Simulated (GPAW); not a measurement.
# STM contrast on stanene monolayer, part 2 of 2

Wanted: filled- and empty-state images of stanene monolayer, with its work function.

GPAW 26.7.0; GPAW, PAW setups; layer in a repeated cell with vacuum, relaxation of atoms and in-plane cell (the session's first sound run).

So far. Step 2 (Relaxation): The atoms hardly moved: the energy changed by under 0.1 meV. The largest force left on a free atom is 4.8e-4 eV/Å.

**3. Plane waves, PBE**

With the geometry fixed, the planar mean of the potential gives the vacuum level on each side.

This step: GPAW, PAW setups; slab in vacuum (GPAW 26.7.0).

Input file run.py:

```python
import json
import numpy as np
from ase import Atoms
from ase.dft.stm import STM
from gpaw import GPAW, PW

slab = Atoms(
    ['Sn', 'Sn'],
    positions=[
        [2.33249, 1.34666, 9.00000],
        [0.00000, 2.69333, 9.84781]],
    cell=[[4.66498, -0.0, 0.0], [-2.33249, 4.03999, 0.0], [0.0, 0.0, 18.8478]],
    pbc=[True, True, False])

slab.calc = GPAW(mode=PW(400), xc='PBE', kpts={'size': (9, 9, 1), 'gamma': True},
                 occupations={'name': 'fermi-dirac', 'width': 0.05}, nbands='200%',
                 convergence={'density': 1e-05}, maxiter=200,
                 poissonsolver={'dipolelayer': 'xy'},
                 symmetry={'tolerance': 1e-3}, txt='slab.txt')
result = {}
energy = slab.get_potential_energy()
fermi = slab.calc.get_fermi_level()
v = slab.calc.get_electrostatic_potential().mean((0, 1)) - fermi
n = slab.calc.get_pseudo_density().mean((0, 1))
L = slab.cell[2, 2]
z = np.arange(len(v)) * L / len(v)
low, high = slab.positions[:, 2].min(), slab.positions[:, 2].max()
below, above = np.interp([low - 6.8, high + 6.8], z, v)
slopes = [np.interp(x, z, np.gradient(v, z)) for x in (low - 6.8, high + 6.8)]
eps = np.array([[slab.calc.get_eigenvalues(k, s) for k in range(len(slab.calc.get_ibz_k_points()))]
                for s in range(slab.calc.get_number_of_spins())]) - fermi
top, bottom = eps[eps < 0].max(), eps[eps > 0].min()
dipole = slab.get_dipole_moment()[2]
print(f'energy {energy:.4f} eV, Fermi level {fermi:.4f} eV, dipole {dipole:.5f} e A')
print(f'potential 6.8 A off the faces, from the Fermi level: lower {below:.4f} eV, upper {above:.4f} eV')
print(f'slope of the potential there: lower {slopes[0]:.5f}, upper {slopes[1]:.5f} eV/A')
print(f'nearest levels on the mesh: {top:.4f} and {bottom:.4f} eV')
print('magnetic moment', round(slab.get_magnetic_moment(), 3))
result.update(energy=energy, fermi=fermi, dipole=dipole, below=below, above=above, slopes=slopes, edges=[top, bottom],
              z=z.tolist(), v=v.tolist(), n=n.tolist(), positions=slab.positions.tolist(),
              forces=slab.get_forces(apply_constraint=False).tolist(), moments=slab.get_magnetic_moments().tolist())

# Images need the states of the whole zone, up to time reversal
slab.calc = slab.calc.fixed_density(symmetry={'point_group': False}, txt='states.txt', nbands='290%',
                                    convergence={'bands': 'CBM+1.8'})
stm = STM(slab)
result['stm'] = []
for bias in [-2.0, -1.0, 1.5]:
    height = high + 3.5
    current = stm.get_averaged_current(bias, height)
    x, y, h = stm.scan(bias, current)
    i, f = divmod(height / L * stm.ldos.shape[2], 1)
    I = abs((1 - f) * stm.ldos[:, :, int(i)] + f * stm.ldos[:, :, int(i) + 1])
    print(f'bias {bias} V: mean current at 3.5 A {current:.4e}, corrugation {np.ptp(h):.4f} A')
    result['stm'].append(dict(bias=bias, current=current, h=(h - high).tolist(), I=I.tolist()))
json.dump(result, open('result.json', 'w'))
```

Launch:

```sh
> OMP_NUM_THREADS=1 OPENBLAS_NUM_THREADS=1 python run.py
```

What it wrote:

```text
energy -6.9916 eV, Fermi level -2.5456 eV, dipole 0.00011 e A
potential 6.8 A off the faces, from the Fermi level: lower 4.2735 eV, upper 4.2729 eV
slope of the potential there: lower -0.00009, upper 0.00009 eV/A
nearest levels on the mesh: -0.0002 and 0.2487 eV
magnetic moment 0.0
bias -2.0 V: mean current at 3.5 A 7.9745e-05, corrugation 0.6358 A
bias -1.0 V: mean current at 3.5 A 3.1498e-05, corrugation 1.1408 A
bias 1.5 V: mean current at 3.5 A 7.2112e-05, corrugation 0.9952 A
```

Elapsed: 79 s, on 1 thread of INTEL XEON PLATINUM 8581C at 2.30GHz (Emerald Rapids), shared host; peak memory 0.5 GiB.

Numbers from this step:

```yaml
dipole_along_the_normal: 1.07e-4 e·Å
levels_nearest_the_fermi_level_on_the_mesh: -2.40e-4, 0.2487 eV from the Fermi level
upper_work_function: 4.273 eV
lower_work_function: 4.274 eV
corrugation_minus_2: 0.6358 Å
corrugation_minus_1: 1.141 Å
corrugation_1p5: 0.9952 Å
```

Electrostatic potential energy of an electron (without an applied field's), less the Fermi level, planar mean against z:

z (Å), electrostatic potential energy of an electron (without an applied field's), less the Fermi level, planar mean (eV) and a bar from the least value:
```
      0.0        4.3 ##############################
      0.5        4.3 ##############################
      1.0        4.3 ##############################
      1.5        4.3 ##############################
      2.0        4.3 ##############################
      2.5        4.3 ##############################
      3.0        4.3 ##############################
      3.5        4.3 ##############################
      4.0        4.3 ##############################
      4.5        4.3 ##############################
      5.0        4.3 ##############################
      5.5        4.3 ##############################
      6.0        4.3 ##############################
      6.5        4.2 ##############################
      7.0        4.1 ##############################
      7.5        3.5 #############################
      8.0        1.8 #########################
      8.5       -3.7 ###############
      9.0      -11.2 #
      9.5      -11.9 
     10.0       -9.5 ####
     10.5       -1.4 ###################
     11.0        2.6 ###########################
     11.5        3.8 #############################
     12.0        4.1 ##############################
     12.5        4.2 ##############################
     13.0        4.3 ##############################
     13.5        4.3 ##############################
     14.0        4.3 ##############################
     14.5        4.3 ##############################
     15.0        4.3 ##############################
     15.5        4.3 ##############################
     16.0        4.3 ##############################
     16.5        4.3 ##############################
     17.0        4.3 ##############################
     17.5        4.3 ##############################
     18.0        4.3 ##############################
     18.5        4.3 ##############################
```

Table of pseudo valence density, planar mean by z:

```tsv
z (Å)	pseudo valence density, planar mean (e/Å³)
0.00	0
0.42	0
1.05	0
1.47	0
2.09	0
2.51	0
2.93	0
3.56	1.2e-6
3.98	3.3e-6
4.61	1.8e-5
5.03	5.1e-5
5.44	1.5e-4
6.07	7.1e-4
6.49	0.00204
7.12	0.00968
7.54	0.0267
7.96	0.0723
8.59	0.384
9.01	0.864
9.63	0.778
10.05	0.673
10.68	0.122
11.10	0.0437
11.52	0.0161
12.15	0.00343
12.57	0.00121
13.19	2.5e-4
13.61	8.6e-5
14.03	2.9e-5
14.66	6.1e-6
15.08	2.2e-6
15.71	0
16.13	0
16.54	0
17.17	0
17.59	0
18.22	0
18.64	0
```

Tip height over the top atom over a1 and a2. Sample bias -2 V, constant current at the mean current 3.5 Å over the top atom.

Ten even steps from '_' (3.09 Å) to '@' (3.73 Å):
```
____..::--==++****############****++==--::..____
__..::--==++**####%%%%%%%%%%####**++==--::..____
..::--==++**####%%%%%%%%%%%%####**++==--::......
::--==++**##%%%%@@@@@@@@@@%%%%##**++==--::::..::
--==++**##%%%%@@@@@@@@@@@@%%%%##**++==----::::--
==++**##%%%%@@@@@@@@@@@@@@%%%%##**++==----------
++**####%%@@@@@@@@@@@@@@@@%%####**++====----====
****##%%@@@@@@@@@@@@@@@@@@%%##****++==========++
**##%%%%@@@@@@@@@@@@@@@@%%%%##****++========++**
####%%%%@@@@@@@@@@@@@@%%%%####**++++++++++++++**
####%%%%@@@@@@@@@@@@%%%%####****++++++++++++****
####%%%%@@@@@@@@@@%%%%####******++++++++++******
####%%%%%%%%%%%%%%%%####******++++++++++++******
########%%%%%%########******++++++++++++++******
****############**********++++++++++++++++******
********************++++++++++++++++++++++++++**
++++++++++++++++++++++++++++++++++++++++++++++++
====================++++++++++++++++++++++======
--------------======++++++++++++++++++++======--
::::::::::------====++++++++++++++++++====------
........::::----====++++********++++====----::::
______....::--====++++**********++++====--::....
______..::----==++****************++==----::..__
______..::--==++****##########****++==--::..____
```
Columns: a1 from 0 to 0.958; rows upwards: a2 from 0 to 0.958.

Local density of states summed over the bias window over a1 and a2. Sample bias -2 V, constant height 3.5 Å over the top atom.

Values in units of 1e-4 arbitrary, 12 rows by 16 columns, each cell a mean:
```
0.4 0.4 0.5 0.6 0.8 0.9 1.0 1.1 1.1 1.0 0.9 0.7 0.6 0.5 0.4 0.4
0.5 0.5 0.7 0.8 1.0 1.1 1.2 1.2 1.2 1.1 0.9 0.7 0.6 0.5 0.4 0.4
0.6 0.7 0.9 1.1 1.3 1.4 1.4 1.4 1.2 1.1 0.9 0.7 0.6 0.5 0.5 0.5
0.8 0.9 1.1 1.3 1.4 1.5 1.5 1.4 1.2 1.0 0.9 0.7 0.6 0.6 0.6 0.6
0.9 1.0 1.2 1.3 1.4 1.4 1.4 1.3 1.1 1.0 0.8 0.7 0.6 0.6 0.7 0.8
1.0 1.1 1.2 1.3 1.3 1.3 1.2 1.1 1.0 0.9 0.8 0.7 0.7 0.7 0.8 0.8
0.9 1.0 1.1 1.1 1.1 1.1 1.0 0.9 0.8 0.8 0.7 0.7 0.7 0.7 0.8 0.8
0.8 0.8 0.9 0.9 0.9 0.8 0.8 0.8 0.7 0.7 0.7 0.7 0.7 0.7 0.7 0.8
0.7 0.7 0.7 0.7 0.7 0.7 0.7 0.7 0.7 0.7 0.7 0.7 0.7 0.7 0.7 0.7
0.5 0.5 0.5 0.5 0.5 0.6 0.6 0.7 0.7 0.7 0.7 0.7 0.7 0.6 0.6 0.5
0.4 0.4 0.4 0.5 0.5 0.6 0.7 0.7 0.8 0.8 0.8 0.7 0.6 0.6 0.5 0.4
0.3 0.4 0.4 0.5 0.6 0.7 0.8 0.9 0.9 0.9 0.8 0.7 0.6 0.5 0.4 0.4
```
Columns: a1 from 0 to 0.958; rows upwards: a2 from 0 to 0.958.

Tip height over the top atom over a1 and a2. Sample bias -1 V, constant current at the mean current 3.5 Å over the top atom.

Ten even steps from '_' (2.65 Å) to '@' (3.79 Å):
```
__..::--++++**####%%%%%%%%%%%%####**++++--::..__
..::--++++**####%%%%%%%%%%%%%%####**++++--::....
::--++++**##%%%%%%@@@@@@@@%%%%%%##**++++--::::::
==++++**##%%%%@@@@@@@@@@@@@@%%%%##**++++==------
++++**##%%%%@@@@@@@@@@@@@@@@%%%%##**++++==----==
++**##%%%%@@@@@@@@@@@@@@@@@@%%%%##**++++======++
**####%%@@@@@@@@@@@@@@@@@@@@%%####**++++++++++++
####%%%%@@@@@@@@@@@@@@@@@@%%%%####****++++++****
##%%%%@@@@@@@@@@@@@@@@@@@@%%%%####****++++****##
##%%%%@@@@@@@@@@@@@@@@@@%%%%######**********####
%%%%%%@@@@@@@@@@@@@@@@%%%%%%####************####
%%%%%%@@@@@@@@@@@@@@%%%%%%######**********######
%%%%%%%%@@@@@@@@%%%%%%%%######************######
##%%%%%%%%%%%%%%%%%%########**************######
######%%%%%%%%############****************######
######################**********************####
************************************************
++++++++++++++++******************************++
++++++++++++++++++++********************++++++++
==------======++++++******************++++++====
::::::::----==++++******########******++++==----
......::----==++****##############****++==----::
____..::--==++++**################**++++==--::..
____..::==++++**######%%%%%%######**++++==::..__
```
Columns: a1 from 0 to 0.958; rows upwards: a2 from 0 to 0.958.

Local density of states summed over the bias window over a1 and a2. Sample bias -1 V, constant height 3.5 Å over the top atom.

Ten even steps from '_' (0.58 × 1e-5 arbitrary) to '@' (7.19 × 1e-5 arbitrary):
```
______....::----==++++++++++++==----::....______
______..::----==++**********++==----::..________
__....::--====++**########**++====--::....______
....::--==++****##%%%%%%##****++==--::....______
..::--==++**####%%%%%%%%####**++==--::..........
::----==**##%%%%@@@@@@%%%%##**==----::..........
----==++**##%%@@@@@@@@%%##**++==----::........::
--==++**##%%@@@@@@@@@@%%##**++==--::::::::::::::
==++**##%%%%@@@@@@@@%%%%##**++==--::::::::::::--
==++**##%%%%@@@@@@%%%%##**++==----::::::::::----
++++**##%%%%%%%%%%%%##**++++==----::::::::----==
++++**######%%######**++++==------::::::------==
++++******####******++++==--------::::--------==
==++++++******++++++====--------::::::--------==
========++++========----------::::::::----------
------======----------------::::::::::----------
----------------::::::::::::::::::::::::::::::::
::::::::::::::::::::::::::::::::::::::::::::::::
................::::::::::--------::::::::::....
....__..........::::::::----------::::::::......
__________......::::::------------::::::......__
__________......::::--------------::::......____
__________....::::----========----::::....______
________....::----====++++++====----::....______
```
Columns: a1 from 0 to 0.958; rows upwards: a2 from 0 to 0.958.

Tip height over the top atom over a1 and a2. Sample bias 1.5 V, constant current at the mean current 3.5 Å over the top atom.

Ten even steps from '0' (2.90 Å) to '9' (3.89 Å):
```
222345566777777665543222
223456677788877766543222
234566788888888766543222
345667888999888766543222
456678899999988766543223
456788999999988765432223
567889999999988765432234
567889999999887654322234
677899999999877653222235
678899999998876543212345
678899999988765432112345
678889998887654321112345
677888888776543210012345
677888887765432100012345
667777776654321000012345
566666665543210000012345
556666554332100000012334
455555443221100000112234
444444332211111111112233
333333222222222222222223
222222222233333333222222
222222233344444443332222
222223344555555554433222
222234455666666655443222
```
Columns: a1 from 0 to 0.958; rows upwards: a2 from 0 to 0.958.

Local density of states summed over the bias window over a1 and a2. Sample bias 1.5 V, constant height 3.5 Å over the top atom.

Ten even steps from '_' (0.18 × 1e-4 arbitrary) to '@' (1.93 × 1e-4 arbitrary):
```
..........::::----============----::::..........
......::::----====++++++++++====----::::........
....::::----==++************++==----::::........
....::--====++**##########**++====--::..........
..::----==++**##%%%%%%%%##**++==----::..........
::::--==++**##%%@@@@@@%%##**++==--::::..........
::--==++**##%%@@@@@@@@%%##**++==--::............
::--==**##%%@@@@@@@@@@%%##**==--::::..........::
--==++**##%%@@@@@@@@%%##**++==--::....____....::
--==++**##%%@@@@@@%%##**++==--::....______....::
--==++**##%%%%%%%%##**++==--::....________....::
--==++**##########**++==--::....__________....::
--==++************++==--::....____________....::
--====++++++++++====--::....______________....::
----============----::....________________....::
::------==------::::....__________________....::
::::--------::::::....____________________....::
::::::::::::::......______________________......
....::::..........________________________......
..................______________________........
................................................
................................................
................::::::::::::::::::::............
............::::::--------------::::::..........
```
Columns: a1 from 0 to 0.958; rows upwards: a2 from 0 to 0.958.

The potential is flat to 8.6e-5 eV/Å where it is read, so the vacuum is wide enough.

**4. Outcome**

| Item | Value |
| --- | --- |
| work function, both faces | 4.27 eV |
| dipole along the normal | 1.1e-4 e Å, near the numerical noise |
| corrugation at -2 V | 0.636 Å |
| corrugation at -1 V | 1.14 Å |
| corrugation at 1.5 V | 0.995 Å |

The corrugation at constant current is largest at -1 V, where the tip height varies by 1.1 Å over the cell. Negative sample bias images filled states, positive bias empty ones. The images are of Tersoff-Hamann type: an s-wave tip, no tip-sample forces, heights closer than in a microscope. The slab is only 0.85 Å thick between its outer nuclei, so the values belong to this film more than to the surface of the bulk metal. The layer's cell and atoms come from the relaxation; spin-orbit coupling and temperature are left out.

[Logs are printed without paths, hosts, clocks, repeated set-up lines and the standing remarks that a program may print on its own settings, such as how far it seeks lower states.]

[Hosts, paths, dates, database ids (printed as entryN), source tags and the programs' standing remarks are cut or masked in the printed files.]
